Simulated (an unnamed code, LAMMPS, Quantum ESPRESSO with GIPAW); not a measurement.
# 31P and 27Al NMR of a model of aluminophosphate glass, part 2 of 4

LAMMPS, the unnamed code and Quantum ESPRESSO with GIPAW; PBE.

So far: Making the glass; DFT relaxation.

## 2. DFT relaxation (continued)

Level of this step: DFT, PBE, plane waves, PAW, scalar-relativistic, relaxation; PAW set soft_1 (unnamed code).

Step by step (22 of 54):

```
step  energy less that of the first step (eV)  largest force component (eV/Å)  pressure (GPa)  volume (Å³)
   1                                   0.0000                          3.0626            3.88       592.70
   4                                  -3.7287                          1.4109            0.70       591.16
   6                                  -4.1278                          0.4312           -0.18       592.81
   9                                  -4.8286                          1.0898           -0.41       593.05
  11                                  -5.2002                          1.1088           -0.20       594.42
  14                                  -5.3964                          0.2599           -0.11       595.38
  16                                  -5.4960                          0.2894           -0.34       602.68
  19                                  -5.6848                          0.2855           -0.05       610.82
  21                                  -5.7271                          0.1548           -0.23       611.52
  24                                  -5.7750                          0.3340           -0.17       611.07
  26                                  -5.8260                          0.3400            0.22       608.50
  29                                  -5.8535                          0.1224           -0.11       610.42
  31                                  -5.8638                          0.0617            0.05       611.21
  34                                  -5.8660                          0.0434            0.01       612.13
  36                                  -5.8669                          0.0310            0.00       612.22
  39                                  -6.2340                          0.2118           -0.24       626.21
  41                                  -6.2476                          0.1648           -0.05       627.68
  44                                  -6.2482                          0.1566            0.03       629.65
  46                                  -6.2647                          0.1624           -0.13       629.70
  49                                  -6.2755                          0.1402            0.07       628.69
  51                                  -6.2771                          0.0536           -0.01       628.85
 54*                                  -6.3360                          0.0179            0.06       628.40
```

Relaxation steps marked * repeat the geometry before them on a plane-wave basis chosen anew for their cell, so energy and pressure can jump there. Other such steps can lie between the rows shown. Relaxation steps 13, 28, 35, 44, 48, 50 were tried and not accepted.

```
     cell as run  before  after  change
           a (Å)   8.400  8.920  +6.2 %
           b (Å)   8.400  7.997  -4.8 %
           c (Å)   8.400  8.965  +6.7 %
           α (°)   90.00  83.63  -7.1 %
           β (°)   90.00  81.49  -9.5 %
           γ (°)   90.00  90.20  +0.2 %
volume (Å³/atom)   13.47  14.28  +6.0 %
```

The atoms that moved most (Å, as changes of fractional coordinates times the final cell):

```
atom      dx      dy      dz  length
 O44  -0.440   1.246  -1.733   2.179
 O22  -0.869  -0.677  -0.765   1.341
 O28   0.983   0.726  -0.318   1.263
 O16  -0.049   0.112   1.092   1.099
 O32  -0.005  -0.265  -1.011   1.045
 O30   0.271  -0.240   0.969   1.034
 O23   0.820  -0.208   0.307   0.900
Ca14   0.192   0.547  -0.657   0.876
```

## 3. Field gradients

Nuclei with spin above ½ feel the field gradient, which sets the width and offset of their lines. It is a ground-state property, so one SCF run gives it.

This step: DFT, PBE, plane waves, PAW, scalar-relativistic, field gradients; PAW set soft_1, on the relaxed atoms.

Contents of input.yaml:

```yaml
crystal:
  lattice:
    - [8.89478482, -0.03305034, 0.6649572]
    - [-0.03305034, 7.98261737, 0.47134353]
    - [0.6649572, 0.47134353, 8.92828935]
  atoms:
    - { symbol: P, position: [0.17561479, 0.90371902, 0.53976089] }
    - { symbol: P, position: [0.18876416, 0.57717348, 0.73464057] }
[... 36 atom lines left out ...]
    - { symbol: O, position: [0.27683661, 0.50496903, 0.28729554] }
    - { symbol: O, position: [0.20180195, 0.39601095, 0.68892609] }
    - { symbol: O, position: [0.84454567, 0.46965101, 0.11731523] }
    - { symbol: O, position: [0.29140038, 0.92002193, 0.3962437] }
    - { symbol: O, position: [0.79546432, 0.2161633, 0.32914109] }
    - { symbol: O, position: [0.83970621, 0.83263226, 0.3216962] }
  symmetry: { detect: false }
kpoints:
  mp_grid: { grid: [2, 2, 2] }
scf:
  occupations: { method: fixed }
hamiltonian:
  xc: pbe
  pseudopotentials: { kind: paw, frozen_core: stored, paw: { folder: soft_1 } }
output:
  forces: true
  stress: true
  efg: { quadrupole_moments_barn: { Al: 0.1466, Ca: -0.0408, O: -0.02558 } }
  write_density: true
  write_potential: true
  elf: true
  volumetric_format: npy
```

Launch:

```
$ dft run input.yaml --threads 8 --pin off --max-ram 16384MiB --backend cpu --events-out ev --progress --plain --runs-dir out
```

Numbers of over 12 decimals in the logs are rounded to 6 here.

Log:

```text
[... set-up, SCF cycles and energies left out ...]
--- PAW observables at the nuclei: V_zz in 10²¹ V/m², potentials from the cell's mean, atoms counted from 1 ---
  atom   1  P  V_zz =    +3.675205   η = 0.9016   by run symmetry: not_imposed
            electrostatic potential = -1486.536783 V   contact ρ = none
  atom   2  P  V_zz =    +4.580449   η = 0.7510   by run symmetry: not_imposed
            electrostatic potential = -1486.807148 V   contact ρ = none
  atom   3  P  V_zz =    +6.115990   η = 0.8485   by run symmetry: not_imposed
            electrostatic potential = -1486.890634 V   contact ρ = none
  atom   4  P  V_zz =    +4.894316   η = 0.3839   by run symmetry: not_imposed
            electrostatic potential = -1486.903145 V   contact ρ = none
  atom   5  P  V_zz =    +4.165698   η = 0.9765   by run symmetry: not_imposed
            electrostatic potential = -1486.614040 V   contact ρ = none
  atom   6  P  V_zz =    +5.868785   η = 0.8277   by run symmetry: not_imposed
            electrostatic potential = -1487.189724 V   contact ρ = none
  atom   7  P  V_zz =    -5.478961   η = 0.5299   by run symmetry: not_imposed
            electrostatic potential = -1486.842527 V   contact ρ = none
  atom   8  P  V_zz =    +3.976650   η = 0.3005   by run symmetry: not_imposed
            electrostatic potential = -1486.301996 V   contact ρ = none
  atom   9  Al V_zz =    -2.385259   η = 0.8997   by run symmetry: not_imposed   C_q = -8.4552 MHz
            electrostatic potential = -1225.266591 V   contact ρ = none
  atom  10  Al V_zz =    +3.898872   η = 0.1923   by run symmetry: not_imposed   C_q = +13.8206 MHz
            electrostatic potential = -1224.310418 V   contact ρ = none
  atom  11  Al V_zz =    -2.961418   η = 0.8811   by run symmetry: not_imposed   C_q = -10.4976 MHz
            electrostatic potential = -1225.774621 V   contact ρ = none
  atom  12  Al V_zz =    -1.812017   η = 0.7636   by run symmetry: not_imposed   C_q = -6.4232 MHz
            electrostatic potential = -1223.564119 V   contact ρ = none
  atom  13  Ca V_zz =    +3.819459   η = 0.3948   by run symmetry: not_imposed   C_q = -3.7680 MHz
            electrostatic potential = -2211.429448 V   contact ρ = none
  atom  14  Ca V_zz =    +2.011382   η = 0.6731   by run symmetry: not_imposed   C_q = -1.9843 MHz
            electrostatic potential = -2211.759587 V   contact ρ = none
  atom  15  Ca V_zz =    -3.575787   η = 0.8225   by run symmetry: not_imposed   C_q = +3.5277 MHz
            electrostatic potential = -2211.579051 V   contact ρ = none
  atom  16  O  V_zz =   +12.055924   η = 0.1706   by run symmetry: not_imposed   C_q = -7.4569 MHz
            electrostatic potential = -618.516967 V   contact ρ = none
  atom  17  O  V_zz =   +11.877489   η = 0.0205   by run symmetry: not_imposed   C_q = -7.3465 MHz
            electrostatic potential = -618.295551 V   contact ρ = none
  atom  18  O  V_zz =   +11.906283   η = 0.1483   by run symmetry: not_imposed   C_q = -7.3643 MHz
            electrostatic potential = -618.392752 V   contact ρ = none
  atom  19  O  V_zz =   +14.581093   η = 0.6375   by run symmetry: not_imposed   C_q = -9.0187 MHz
            electrostatic potential = -617.597247 V   contact ρ = none
  atom  20  O  V_zz =   +10.499520   η = 0.3683   by run symmetry: not_imposed   C_q = -6.4942 MHz
            electrostatic potential = -618.277558 V   contact ρ = none
  atom  21  O  V_zz =   +10.773366   η = 0.3959   by run symmetry: not_imposed   C_q = -6.6636 MHz
            electrostatic potential = -618.807702 V   contact ρ = none
  atom  22  O  V_zz =    +8.857574   η = 0.4489   by run symmetry: not_imposed   C_q = -5.4786 MHz
            electrostatic potential = -619.528978 V   contact ρ = none
  atom  23  O  V_zz =   +14.478754   η = 0.3847   by run symmetry: not_imposed   C_q = -8.9554 MHz
            electrostatic potential = -617.739784 V   contact ρ = none
  atom  24  O  V_zz =   +14.376978   η = 0.4308   by run symmetry: not_imposed   C_q = -8.8925 MHz
            electrostatic potential = -617.583198 V   contact ρ = none
  atom  25  O  V_zz =    +8.801547   η = 0.2333   by run symmetry: not_imposed   C_q = -5.4439 MHz
[...]
atom  26  O  V_zz =   +11.059231   η = 0.0693   by run symmetry: not_imposed   C_q = -6.8404 MHz
[...]
atom  27  O  V_zz =   +11.646610   η = 0.1499   by run symmetry: not_imposed   C_q = -7.2037 MHz
[...]
atom  28  O  V_zz =    +9.009786   η = 0.1590   by run symmetry: not_imposed   C_q = -5.5727 MHz
[...]
atom  29  O  V_zz =    +8.798069   η = 0.1443   by run symmetry: not_imposed   C_q = -5.4418 MHz
[...]
atom  30  O  V_zz =    +8.083546   η = 0.1049   by run symmetry: not_imposed   C_q = -4.9998 MHz
[...]
atom  31  O  V_zz =    -4.874616   η = 0.1773   by run symmetry: not_imposed   C_q = +3.0151 MHz
[...]
atom  32  O  V_zz =   +11.134649   η = 0.0663   by run symmetry: not_imposed   C_q = -6.8870 MHz
[...]
atom  33  O  V_zz =   +11.015607   η = 0.0989   by run symmetry: not_imposed   C_q = -6.8134 MHz
[...]
atom  34  O  V_zz =    +8.749741   η = 0.2039   by run symmetry: not_imposed   C_q = -5.4119 MHz
[...]
atom  35  O  V_zz =    +9.307171   η = 0.1823   by run symmetry: not_imposed   C_q = -5.7567 MHz
[...]
atom  36  O  V_zz =   +10.501678   η = 0.3598   by run symmetry: not_imposed   C_q = -6.4955 MHz
[...]
atom  37  O  V_zz =   +12.046627   η = 0.2484   by run symmetry: not_imposed   C_q = -7.4511 MHz
            electrostatic potential = -618.496299 V   contact ρ = none
  atom  38  O  V_zz =   +15.126617   η = 0.4651   by run symmetry: not_imposed   C_q = -9.3561 MHz
            electrostatic potential = -617.704591 V   contact ρ = none
  atom  39  O  V_zz =    +9.098560   η = 0.2171   by run symmetry: not_imposed   C_q = -5.6277 MHz
            electrostatic potential = -619.623215 V   contact ρ = none
  atom  40  O  V_zz =   +12.388765   η = 0.1141   by run symmetry: not_imposed   C_q = -7.6627 MHz
            electrostatic potential = -618.621143 V   contact ρ = none
  atom  41  O  V_zz =   +11.089280   η = 0.0936   by run symmetry: not_imposed   C_q = -6.8590 MHz
            electrostatic potential = -618.542040 V   contact ρ = none
  atom  42  O  V_zz =    +9.716785   η = 0.3443   by run symmetry: not_imposed   C_q = -6.0100 MHz
            electrostatic potential = -619.231693 V   contact ρ = none
  atom  43  O  V_zz =   +11.366256   η = 0.2821   by run symmetry: not_imposed   C_q = -7.0303 MHz
            electrostatic potential = -618.193599 V   contact ρ = none
  atom  44  O  V_zz =   +11.586991   η = 0.3619   by run symmetry: not_imposed   C_q = -7.1668 MHz
            electrostatic potential = -618.679037 V   contact ρ = none
--- Band table (eV; the first three rows and the last of 8) ---
[...]
```

It took 11 s on 8 threads of Intel Xeon at 2.60GHz (Ice Lake), shared host; peak memory 3.7 GiB; 81 s of CPU time.

The largest coupling is 13.8 MHz, on Al10 (Al[4]).

Electrostatic potential energy in the ac plane at fractional y = 0.577, with atoms of P and Al and Ca and O within 0.2 Å of it. With pseudopotentials it is smooth inside the atoms' cores, unlike the true potential.

Values in eV, 13 rows by 16 columns, each cell a mean:
```
 -9  -7   2   7   9   9   8   6   3   3   6   8   9   9   6  -2
-30 -19   1   4   5   1   6   1 -17 -24 -10   4   7   9   9  -3
-22 -26 -28 -28 -19 -28  -4  -1 -29 -37 -29  -1   6   9  10   4
  7  -7 -34 -37 -23  -3   5   5  -7 -20 -12   3   7   9  10  10
  9   4  -9 -17  -5   6   9   8   6   4   5   8   9  10  10  10
 10   9   7   6   7   8   9   9   8   8   8   8   9  10  10  10
 10  10  10  10  10  10  10  10   9   8   5   3   5   8  10  10
 10  10  10  10  10  10  10  10  10   8   4 -12 -21   2   9  10
 10  10  10   8   0   6   8   9  10   9   6  -3 -13   3   9  10
  9  10  10   6 -11  -1   6   8   9   9   8   6   6   7   8   9
  5   7   9   9   7   6   6   7   9  10   9   8   7   7   7   5
 -6  -5   5   8   9   8   7   8   9  10  10  10   9   7   3  -7
  8  -6  -1   7   9   9   8   8   8   9   9  10  10   8   2  -9
```
Columns run along a (8.9 Å; values clipped at the 3rd and 97th percentile), rows up along c (9.0 Å). Atoms in or near the plane, at fractional coordinates: P at (0.19, 0.73), Al at (0.03, 0.04), Ca at (0.58, 0.80), O at (0.04, 0.84).

Valence density in the ac plane at fractional y = 0.577, with atoms of P and Al and Ca and O within 0.2 Å of it. It is the smooth field of the valence electrons, not physical close to the nuclei.

Ten steps, logarithmic in the rise over the least value, from '0' (0.0 e/Å³) to '9' (6.4 e/Å³), each cell a mean:
```
3322100000000111100000123
6643111221001232100000124
8874323443224666310000136
9986445676435898630000137
8986556787536899741000135
5665346777534799741000013
2344335555322466521000001
1234444432211123221100000
0124443211000001222100000
0123332100000001222210000
0012221000000001222210000
0001111000000001233210000
0000000000000011345431000
0000011100000012357753100
0000122221000112368864100
0000235542100011256764200
0001256753100001134542100
0001246764200000112221100
1111134543100000011222111
2221112332100000001233221
2332111111000000001244432
2232100000000010001244432
1122100000000111000133332
1111100000000111100012221
```
Columns run along a (8.9 Å), rows up along c (9.0 Å). Atoms in or near the plane, at fractional coordinates: P at (0.19, 0.73), Al at (0.03, 0.04), Ca at (0.58, 0.80), O at (0.04, 0.84).

## 4. The SCF step for GIPAW

gipaw.x reads the ground state of pw.x, so the SCF is repeated there with files that carry the core reconstruction and a tight threshold. One k-point at (¼, ¼, ¼) stands for the zone, which converges faster than Γ at the same cost.

A patched development version of Quantum ESPRESSO. The PAW files were made with ld1.x from the pslibrary 1.0.0 recipes, with GIPAW reconstruction switched on.

Contents of scf.in:

```
&control
  calculation = 'scf'
  prefix = 'x'
  outdir = './tmp/'
  pseudo_dir = './'
/
&system
  ibrav = 0
  nat = 44
  ntyp = 4
  ecutwfc = 50
  ecutrho = 330
  nbnd = 128
  nosym = .true.
/
&electrons
  conv_thr = 1.0d-09
  mixing_beta = 0.7
  electron_maxstep = 100
/
ATOMIC_SPECIES
  P 30.974 P.pbe-n-kjpaw_psl.1.0.0-gipaw.UPF
  Al 26.982 Al.pbe-n-kjpaw_psl.1.0.0-gipaw.UPF
  Ca 40.078 Ca.pbe-spn-kjpaw_psl.1.0.0-gipaw.UPF
  O 15.999 O.pbe-n-kjpaw_psl.1.0.0-gipaw.UPF
CELL_PARAMETERS angstrom
  8.89478482 -0.03305034 0.66495720
  -0.03305034 7.98261737 0.47134353
  0.66495720 0.47134353 8.92828935
ATOMIC_POSITIONS crystal
  P 0.17561479 0.90371902 0.53976089
  P 0.18876416 0.57717348 0.73464057
  P 0.23874482 0.32573849 0.34195621
  P 0.65087662 0.91485079 0.00205553
  P 0.64583672 0.18250900 0.73843319
  P 0.71278613 0.71236465 0.41510854
  P 0.74077094 0.39385012 0.26091869
  P 0.19375446 0.20108289 0.05921961
  Al -0.04458215 0.88567734 0.14287353
  Al 0.92113454 0.15396487 0.46559105
  Al 0.02533722 0.55481511 0.03750660
  Al 0.30222231 0.19765978 0.68969818
  Ca 0.52425529 0.08730165 0.34943878
  Ca 0.58079504 0.59740608 0.79963140
  Ca 0.37080883 0.75078933 0.20537358
  O 0.01706099 0.96418823 0.50954591
  O 0.06398754 0.07492542 0.12594425
  O 0.79677878 0.18291840 0.63063459
  O 0.29103035 0.20995985 0.19836171
  O 0.50942258 0.17587764 0.64797855
  O 0.32701631 0.24292619 0.46411866
  O 0.56330832 0.75485906 0.35963490
  O 0.75911876 0.51749476 0.38837494
  O 0.63837409 -0.00132669 0.83233389
  O 0.63571384 0.32360000 0.83610589
  O 0.13830729 0.37900752 0.03778289
  O 0.22100684 -0.00769567 0.67226738
  O 0.71058074 0.71657986 0.58341720
  O 0.54963087 0.00741847 0.11505915
  O 0.58015955 0.36722559 0.23889512
  O 0.08432447 0.72896457 0.11159601
  O 0.82152399 0.91980583 0.01355928
  O 0.06693500 0.30059303 0.39350068
  O 0.58646752 0.73625924 0.00378335
  O 0.33098143 0.63070101 0.79145293
  O 0.03672311 0.59785180 0.83805420
  O 0.28695911 0.15424776 0.91301198
  O 0.16185169 0.70273203 0.58585334
  O 0.27683661 0.50496903 0.28729554
  O 0.20180195 0.39601095 0.68892609
  O 0.84454567 0.46965101 0.11731523
  O 0.29140038 0.92002193 0.39624370
  O 0.79546432 0.21616330 0.32914109
  O 0.83970621 0.83263226 0.32169620
K_POINTS crystal
  1
  0.25 0.25 0.25 1
```

Launch:

```
$ mpirun -np 8 pw.x -in scf.in > scf.out
```

Log:

```text
bravais-lattice index     =            0
     lattice parameter (alat)  =      16.8557  a.u.
     unit-cell volume          =    4240.6873 (a.u.)^3
     number of atoms/cell      =           44
     number of atomic types    =            4
     number of electrons       =       256.00
     number of Kohn-Sham states=          128
     kinetic-energy cutoff     =      50.0000  Ry
     charge density cutoff     =     330.0000  Ry
     scf convergence threshold =      1.0E-09
     mixing beta               =       0.7000
     number of iterations used =            8  plain     mixing
     Exchange-correlation= SLA-PW-PBX-PBC
                           (   1   4   3   4   0   0   0)
[...]
P                 5.00    30.97400     P ( 1.00)
     Al                3.00    26.98200     Al( 1.00)
     Ca               10.00    40.07800     Ca( 1.00)
     O                 6.00    15.99900     O ( 1.00)

     No symmetry found
[...]
number of k points=     1
[...]
Dense  grid:   429325 G-vectors     FFT dimensions: ( 100,  90, 100)

     Smooth grid:   202415 G-vectors     FFT dimensions: (  75,  72,  80)

     Check: negative core charge=   -0.000003

     Initial potential from superposition of free atoms

     starting charge     255.9750, renormalised to     256.0000
     Starting wfcs are  188 randomized atomic wfcs

     Self-consistent Calculation

     iteration #  1     ecut=    50.00 Ry     beta= 0.70
     Davidson diagonalization with overlap
     ethr =  1.00E-02,  avg # of iterations =  2.0

     total energy              =   -2204.13323433 Ry
     estimated scf accuracy    <      15.22697859 Ry

     iteration #  2     ecut=    50.00 Ry     beta= 0.70
     Davidson diagonalization with overlap
     ethr =  5.95E-03,  avg # of iterations =  6.0

     total energy              =   -2213.15376422 Ry
     estimated scf accuracy    <      10.81302874 Ry

     iteration #  3     ecut=    50.00 Ry     beta= 0.70
     Davidson diagonalization with overlap
     ethr =  4.22E-03,  avg # of iterations =  2.0

     total energy              =   -2212.61778986 Ry
     estimated scf accuracy    <       2.62629962 Ry

     iteration #  4     ecut=    50.00 Ry     beta= 0.70
     Davidson diagonalization with overlap
     ethr =  1.03E-03,  avg # of iterations =  6.0

     total energy              =   -2215.18758681 Ry
     estimated scf accuracy    <       1.55153527 Ry

     iteration #  5     ecut=    50.00 Ry     beta= 0.70
     Davidson diagonalization with overlap
     ethr =  6.06E-04,  avg # of iterations =  1.0

     total energy              =   -2214.67291246 Ry
     estimated scf accuracy    <       0.98952428 Ry

     iteration #  6     ecut=    50.00 Ry     beta= 0.70
     Davidson diagonalization with overlap
     ethr =  3.87E-04,  avg # of iterations =  6.0

     total energy              =   -2215.04071371 Ry
     estimated scf accuracy    <       0.08880136 Ry

[...]
total energy              =   -2215.11043983 Ry
[...]
iteration # 33     ecut=    50.00 Ry     beta= 0.70
     Davidson diagonalization with overlap
     ethr =  4.01E-12,  avg # of iterations =  2.0

     total energy              =   -2215.11043983 Ry
     estimated scf accuracy    <          7.5E-09 Ry

     iteration # 34     ecut=    50.00 Ry     beta= 0.70
     Davidson diagonalization with overlap
     ethr =  2.93E-12,  avg # of iterations =  4.0

     total energy              =   -2215.11043983 Ry
     estimated scf accuracy    <          2.2E-09 Ry

     iteration # 35     ecut=    50.00 Ry     beta= 0.70
     Davidson diagonalization with overlap
     ethr =  8.78E-13,  avg # of iterations =  5.0

     End of self-consistent calculation
     [one-electron energies left out]

!    total energy              =   -2215.11043983 Ry
     total all-electron energy =    -15867.361868 Ry
     estimated scf accuracy    <          4.8E-11 Ry

     The total energy is the sum of the following terms:
     one-electron contribution =    -760.06467141 Ry
     hartree contribution      =     511.96344059 Ry
     xc contribution           =    -303.09498874 Ry
     ewald contribution        =    -731.69378899 Ry
     one-center paw contrib.   =    -932.22043127 Ry

     convergence has been achieved in  35 iterations
[...]
JOB DONE.
```

(Continued in part 3 of 4.)

[Banner, clock, file and message-heading lines were taken out of the pw.x and gipaw.x logs.]

[Logs are printed without paths, hosts, clocks, repeated set-up lines and the standing remarks that a program may print on its own settings, such as how far it seeks lower states.]

[Hosts, paths, dates, database ids (printed as entryN), source tags and the programs' standing remarks are cut or masked in the printed files.]

[Where a shifted k mesh is named, it is that of the shielding runs; field gradients and relaxations by the unnamed code can have run on the unshifted mesh.]

[This study's Quantum ESPRESSO runs used a patched development version (8.0dev).]
